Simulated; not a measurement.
**HfS2 (1T monolayer): the gap up the ladder of methods**

Aim: the gap of HfS2 (1T monolayer) at several levels of theory on one structure, with the time that each takes.

Main program and level: unnamed code; density functionals, hybrids and G0W0, plane waves, PAW.

This is a report of a sequence of runs, with most program output left out.

In doubt: masses and optical values from hybrid runs of this build are listed as unsure (step 7), which bears on the screening that GW takes from such a start.

**1. The starting structure**

The cell holds 3 atoms: 1 Hf and 2 S. Cell: a = 3.656 Å, b = 3.656 Å, c = 29.000 Å, α = 90.0°, β = 90.0°, γ = 120.0°. Vacuum lies along c.

The structure was relaxed with PBE. The runs that relaxed it are not among those shown. Spin-orbit coupling is left out unless a step names it. The default PAW set here is soft_2. Its files were made with PBE. The Coulomb interaction is cut off across the vacuum.

**2. PBE on the 6×6×1 mesh**

Levels along a band path and on the mesh show where this functional puts the band edges.

This step: DFT, PBE, plane waves, PAW.

Contents of input.yaml:

```yaml
crystal:
  lattice:
    - [3.6556486985, 0.0, 0.0]
    - [-1.8278243492, 3.1658846402, 0.0]
    - [0.0, 0.0, 29.0]
  atoms:
    - { symbol: Hf, position: [0.0, 0.0, 0.5] }
    - { symbol: S, position: [0.3333333333, 0.6666666667, 0.549798938] }
    - { symbol: S, position: [0.6666666667, 0.3333333333, 0.450201062] }
  periodic: [true, true, false]
kpoints:
  mp_grid: { grid: [6, 6, 1] }
  band_path:
    path:
      - [0, 0, 0]
      - [0.5, 0, 0]
      - [0.3333333333333, 0.3333333333333, 0]
      - [0, 0, 0]
    npoints: 10
hamiltonian:
  xc: pbe
scf:
  occupations: { method: fermi_dirac, width: 0.02 }
  n_extra_bands: 5
output:
  eigenvalues: true
  write_density: true
  write_potential: true
  elf: true
  volumetric_format: npy
```

Command:

```bash
$ dft run input.yaml --threads 3 --pin off --max-ram 92160MiB --backend cuda --events-out ev --progress --plain --runs-dir out --devices 1 --max-vram 13GiB  # rebuilt from the run's record
```

Wall time 7.8 s (1 × NVIDIA H100 80GB HBM3 (shared by 6 runs) with 3 threads of AMD EPYC 7R13 (Zen 3), shared host); peak memory 0.98 GiB.

This step gave:

- filled bands: 19
- gap: 1.316 eV
- valence top at: Γ
- conduction bottom at: M
- least direct gap: 2.068 eV
- cell height: 29.00 Å
- thickness between outer atoms: 2.888 Å
- ionisation potential (top face): 6.410 eV
- electron affinity (top face): 5.094 eV

Over mesh and path the gap is 1.316 eV, from k = Γ to k = (0.500, 0.000, 0.000). The least direct gap found is 2.068 eV, at k = Γ. The program's warnings for this run: xc potential rough in thin density.

**3. PBE+SOC on the 9×9×1 mesh**

This run has two-component orbitals with spin-orbit coupling.

This step: DFT, PBE with spin-orbit coupling, plane waves, PAW.

input.yaml, the sections that differ from step 2:

```yaml
kpoints:
  mp_grid: { grid: [9, 9, 1] }
  band_path:
    path:
      - [0, 0, 0]
      - [0.5, 0, 0]
      - [0.3333333333333, 0.3333333333333, 0]
      - [0, 0, 0]
    npoints: 10
scf:
  occupations: { method: fixed }
  n_extra_bands: 10
magnetization:
  noncollinear: true
  spin_orbit: true
output:
  eigenvalues: true
# crystal, hamiltonian: as in step 2
```

Run time: 9.9 s. Hardware: 1 × NVIDIA H100 80GB HBM3 (shared by 6 runs) with 3 threads; peak memory 1.3 GiB.

Numbers from this step:

```yaml
filled_bands: 38
gap: 1.258 eV
valence_top_at: Γ
conduction_bottom_at: M
least_direct_gap: 1.983 eV
cell_height: 29.00 Å
thickness_between_outer_atoms: 2.888 Å
ionisation_potential_top_face: 6.345 eV
electron_affinity_top_face: 5.087 eV
```

Over mesh and path the gap is 1.258 eV, from k = Γ to k = (0.500, 0.000, 0.000). The least direct gap found is 1.983 eV, at k = Γ. On the 9×9×1 mesh alone the same run gives 1.277 eV, so that mesh misses an edge of PBE+SOC: 1.277 − 1.258 = +0.019 eV. PBE+SOC against PBE: 1.258 − 1.316 = −0.058 eV. The runs also differ in mesh (6×6×1 and 9×9×1), so how much of this comes from spin-orbit coupling alone is not known.

**4. HSE06 on the 6×6×1 mesh**

HSE06 mixes in a quarter of exact exchange at short range.

This step: DFT, HSE06, plane waves, PAW.

input.yaml, the sections that differ from step 3:

```yaml
kpoints:
  mp_grid: { grid: [6, 6, 1] }
  band_path:
    path: [[0.0, 0.0, 0.0], [0.5, 0.0, 0.0], [0.3333333333, 0.3333333333, 0.0]]
    npoints: 1
hamiltonian:
  xc: hse06
scf:
  occupations: { method: fixed }
  n_extra_bands: 5
  convergence: { dr2_threshold: 1.0e-10 }
# crystal, output: as in step 3
# magnetization: removed
```

Run time: 27 s. Hardware: 1 × NVIDIA H100 80GB HBM3 (shared by 6 runs) with 3 threads; peak memory 1.5 GiB.

This step gave:

```yaml
gap: 2.165 eV
valence_top_at: Γ
conduction_bottom_at: M
least_direct_gap: 3.035 eV
ionisation_potential_top_face: 7.065 eV
electron_affinity_top_face: 4.900 eV
exact_exchange_fraction: 0.25
```

Over mesh and listed points the gap is 2.165 eV, from k = Γ to k = (0.500, 0.000, 0.000). The least direct gap found is 3.035 eV, at k = Γ. HSE06 against PBE: 2.165 − 1.316 = +0.849 eV, with the same mesh, files and cutoff, and both edges at the same k points.

**5. PBE0 on the 6×6×1 mesh**

PBE0 mixes in a quarter of exact exchange at all distances.

This step: DFT, PBE0, plane waves, PAW.

input.yaml, as its differences from that of step 4:

```diff
@@ -16,3 +16,3 @@
 hamiltonian:
-  xc: hse06
+  xc: pbe0
 scf:
@@ -20,3 +20,2 @@
   n_extra_bands: 5
-  convergence: { dr2_threshold: 1.0e-10 }
 output:
```

Elapsed: 21 s, on 1 × NVIDIA H100 80GB HBM3 (shared by 6 runs) with 3 threads; peak memory 1.5 GiB.

Numbers from this step:

| Quantity | Value |
| --- | --- |
| gap | 2.849 eV |
| valence top at | Γ |
| conduction bottom at | M |
| least direct gap | 3.724 eV |
| ionisation potential (top face) | 7.411 eV |
| electron affinity (top face) | 4.561 eV |
| exact-exchange fraction | 0.25 |

Over mesh and listed points the gap is 2.849 eV, from k = Γ to k = (0.500, 0.000, 0.000). The least direct gap found is 3.724 eV, at k = Γ. PBE0 against HSE06: 2.849 − 2.165 = +0.684 eV, with the same mesh, files and cutoff, and both edges at the same k points.

**6. G0W0@PBE, 6×6×1 mesh, 879 empty bands, screening to 110 eV**

G0W0 replaces the xc potential by a self-energy built once from the orbitals of the start. Levels are corrected in the window of bands that the input names, at points of the mesh.

This step: G0W0 on PBE, plane waves, PAW.

input.yaml, as its differences from that of step 5:

```diff
@@ -12,11 +12,12 @@
   mp_grid: { grid: [6, 6, 1] }
-  band_path:
-    path: [[0.0, 0.0, 0.0], [0.5, 0.0, 0.0], [0.3333333333, 0.3333333333, 0.0]]
-    npoints: 1
 hamiltonian:
-  xc: pbe0
+  xc: pbe
 scf:
   occupations: { method: fixed }
-  n_extra_bands: 5
-output:
-  eigenvalues: true
+  convergence: { dr2_threshold: 1.0e-10 }
+gw:
+  n_empty_bands: 879
+  ecut_chi: 110.0
+  qp_bands: [v2, c2]
+  qp_kpoints: band_edges
+  screening: { model: contour_deformation }
```

It took 91 s on 1 × NVIDIA H100 80GB HBM3 (shared by 6 runs) with 3 threads; peak memory 2.9 GiB; 2.3 min of CPU time.

Numbers from this step:

```yaml
bands_summed: 898
plane_waves_in_the_screening_matrix: 895
g0w0_gap_over_the_corrected_points: 2.573 eV
k_of_the_valence_top: 0, 0, 0
k_of_the_conduction_bottom: 0, -0.5, 0
starting_gap_on_the_mesh: 1.316 eV
z_at_the_valence_top: 0.7263
z_at_the_conduction_bottom: 0.7373
least_direct_g0w0_gap_over_the_corrected_points: 3.428 eV
```

Over all 7 irreducible mesh points the G0W0 gap is 2.573 eV, from k = Γ to k = (0.000, -0.500, 0.000). The PBE gap of this run on the mesh is 1.316 eV. The two states that bound the G0W0 gap lie that far apart at the start, so the correction of the gap is 2.573 − 1.316 = +1.257 eV.

**7. G0W0@HSE06, 6×6×1 mesh, 408 empty bands, screening to 66 eV**

This step: G0W0 on HSE06, plane waves, PAW.

input.yaml, as its differences from that of step 6:

```diff
@@ -13,9 +13,8 @@
 hamiltonian:
-  xc: pbe
+  xc: hse06
 scf:
   occupations: { method: fixed }
-  convergence: { dr2_threshold: 1.0e-10 }
 gw:
-  n_empty_bands: 879
-  ecut_chi: 110.0
+  n_empty_bands: 408
+  ecut_chi: 66.0
   qp_bands: [v2, c2]
```

The job ended after 79 s (1 × NVIDIA H100 80GB HBM3 (shared by 6 runs) with 3 threads; peak memory 2.2 GiB).

This step gave:

```
bands summed                                    : 427
plane waves in the screening matrix             : 429
G0W0 gap over the corrected points              : 3.024 eV
k of the valence top                            : 0, 0, 0
k of the conduction bottom                      : 0, -0.5, 0
starting gap on the mesh                        : 2.165 eV
Z at the valence top                            : 0.7776
Z at the conduction bottom                      : 0.7872
least direct G0W0 gap over the corrected points : 3.917 eV
```

Over all 7 irreducible mesh points the G0W0 gap is 3.024 eV, from k = Γ to k = (0.000, -0.500, 0.000). The HSE06 gap of this run on the mesh is 2.165 eV. The two states that bound the G0W0 gap lie that far apart at the start, so the correction of the gap is 3.024 − 2.165 = +0.859 eV. G0W0@HSE06 against G0W0@PBE with 427 bands (a further run, in the table below): 3.024 − 2.484 = +0.540 eV, with the same mesh, files and cutoffs, and both edges at the same k points.

**8. The ladder**

Each gap is the least one over the points named; times are wall times on shared hosts, not benchmarks. A G0W0 time includes the run's own self-consistent start. Runs with listed points see these and the mesh alone, so an edge that moves elsewhere is missed. Rows marked * are further runs, not shown as steps, whose inputs differ from the G0W0 step on the same start in the columns given; solver thresholds can differ too. Symmetry makes (0.500, 0.000, 0.000) and (0.000, -0.500, 0.000) one point.

```tsv
level	mesh	files, cutoff	bands summed, screening	points	gap (eV)	valence top	conduction bottom	least direct gap (eV)	time
PBE	6×6×1	soft_2 PAW, 420 eV	-	mesh and path	1.316	Γ	(0.500, 0.000, 0.000)	2.068	7.8 s
PBE+SOC	9×9×1	soft_2 PAW, 420 eV	-	mesh and path	1.258	Γ	(0.500, 0.000, 0.000)	1.983	9.9 s
HSE06	6×6×1	soft_2 PAW, 420 eV	-	mesh and listed points	2.165	Γ	(0.500, 0.000, 0.000)	3.035	27 s
PBE0	6×6×1	soft_2 PAW, 420 eV	-	mesh and listed points	2.849	Γ	(0.500, 0.000, 0.000)	3.724	21 s
G0W0@PBE*	6×6×1	soft_2 PAW, 420 eV	163, 33 eV	all 7 irreducible mesh points	2.431	Γ	(0.000, -0.500, 0.000)	3.321	16 s
G0W0@PBE*	6×6×1	soft_2 PAW, 420 eV	427, 66 eV	all 7 irreducible mesh points	2.484	Γ	(0.000, -0.500, 0.000)	3.342	42 s
G0W0@PBE	6×6×1	soft_2 PAW, 420 eV	898, 110 eV	all 7 irreducible mesh points	2.573	Γ	(0.000, -0.500, 0.000)	3.428	91 s
G0W0@PBE*	6×6×1	soft_2 PAW, 420 eV	1634, 165 eV	all 7 irreducible mesh points	2.623	Γ	(0.000, -0.500, 0.000)	3.475	2.3 min
G0W0@PBE*	12×12×1	soft_2 PAW, 420 eV	427, 66 eV	15 of 19 irreducible mesh points	2.556	Γ	(0.000, -0.500, 0.000)	3.409	2.9 min
G0W0@PBE*	3×3×1	soft_2 PAW, 420 eV	427, 66 eV	all 3 irreducible mesh points	2.285	Γ	(0.000, 0.333, 0.000)	2.983	21 s
G0W0@HSE06	6×6×1	soft_2 PAW, 420 eV	427, 66 eV	all 7 irreducible mesh points	3.024	Γ	(0.000, -0.500, 0.000)	3.917	79 s
```

**9. Outcome**

| Item | Value |
| --- | --- |
| PBE, over mesh and path | 1.316 eV |
| PBE+SOC, over mesh and path | 1.258 eV |
| HSE06, over mesh and listed points | 2.165 eV |
| PBE0, over mesh and listed points | 2.849 eV |
| G0W0@PBE (898 bands, 6×6×1), over all 7 irreducible mesh points | 2.573 eV |
| G0W0@HSE06, over all 7 irreducible mesh points | 3.024 eV |
| known limits | finite bands, screening cutoff and k mesh; no spin-orbit coupling in G0W0; screening cutoff under 40 eV in some runs; crude mesh |

What this shows: The rows run from 1.258 eV (PBE+SOC) to 3.024 eV (G0W0@HSE06). They differ in mesh, bands and screening cutoff of G0W0 and the points over which the gap was sought as well as in level, so only pairs that share these are like for like. HSE06 against PBE: 2.165 − 1.316 = +0.849 eV, with the same mesh, files and cutoff, and both edges at the same k points. PBE0 against HSE06: 2.849 − 2.165 = +0.684 eV, with the same mesh, files and cutoff, and both edges at the same k points. G0W0@HSE06 against G0W0@PBE with 427 bands: 3.024 − 2.484 = +0.540 eV, with the same mesh, files and cutoffs, and both edges at the same k points. G0W0@PBE (898 bands, 6×6×1) moves the gap of its own start on the mesh by 2.573 − 1.316 = +1.257 eV, between the same two levels. Both edges that PBE shows over mesh and path lie at k points where levels were corrected. Levels at other points were not corrected, so a lower G0W0 gap elsewhere in the zone is not ruled out. G0W0@HSE06 moves the gap of its own start on the mesh by 3.024 − 2.165 = +0.859 eV, between the same two levels. Both edges that HSE06 shows over mesh and listed points lie at k points where levels were corrected. Levels at other points were not corrected, so a lower G0W0 gap elsewhere in the zone is not ruled out. What spin-orbit coupling does to the G0W0 levels was not computed, so no sum with the G0W0 gap is formed. For G0W0@PBE: from 163 bands and 33 eV to 1634 bands and 165 eV the gap moves by 2.623 − 2.431 = +0.192 eV (rung by rung 2.431, 2.484, 2.573, 2.623 eV); bands and screening cutoff rise together, so their parts are not told apart. A line in one over the bands through the two highest rungs gives 2.623 + (2.623 − 2.573) × 898 / (1634 − 898) = 2.684 eV, and through the pair below 2.573 + (2.573 − 2.484) × 427 / (898 − 427) = 2.654 eV. From the gaps as printed the two differ by 0.030 eV, at the edge of the 0.030 eV asked, so no limit is taken and it is not known. The other G0W0 rows are shown at one basis each (427 bands), so their distance from the limit is not known here. With the 12×12×1 mesh in place of the 6×6×1 mesh and all else as in the G0W0@PBE row with 427 bands, the gap differs by 2.556 − 2.484 = +0.072 eV, and that of the start by 1.322 − 1.315 = +0.007 eV. With the 3×3×1 mesh in place of the 6×6×1 mesh and all else as in the G0W0@PBE row with 427 bands, the gap differs by 2.285 − 2.484 = −0.199 eV, and that of the start by 1.428 − 1.315 = +0.113 eV; an edge lies at another k point, so this need not be the shift of one pair of states. The G0W0 runs are scalar-relativistic. G0W0 is shown with one set of atomic data (soft_2 PAW), so the error from the files is not known here. A screening cutoff under 40 eV is crude: G0W0@PBE with 163 bands at 33 eV. The 3×3×1 mesh is crude for this cell: the images of its supercell lie only 11 Å apart.

[Paths, hosts, dates, memory and timing lines, banners, echoed tables and standing remarks are left out of the program output.]

[Logs are printed without paths, hosts, clocks, repeated set-up lines and the standing remarks that a program may print on its own settings, such as how far it seeks lower states.]

[Runs of the session that timed out or met a known fault of the program may be left out.]

[Cells called generated may have been cut or substituted from an entry of the Crystallography Open Database or the Materials Project.]

[Hosts, paths, dates, database ids (printed as entryN), source tags and the programs' standing remarks are cut or masked in the printed files.]
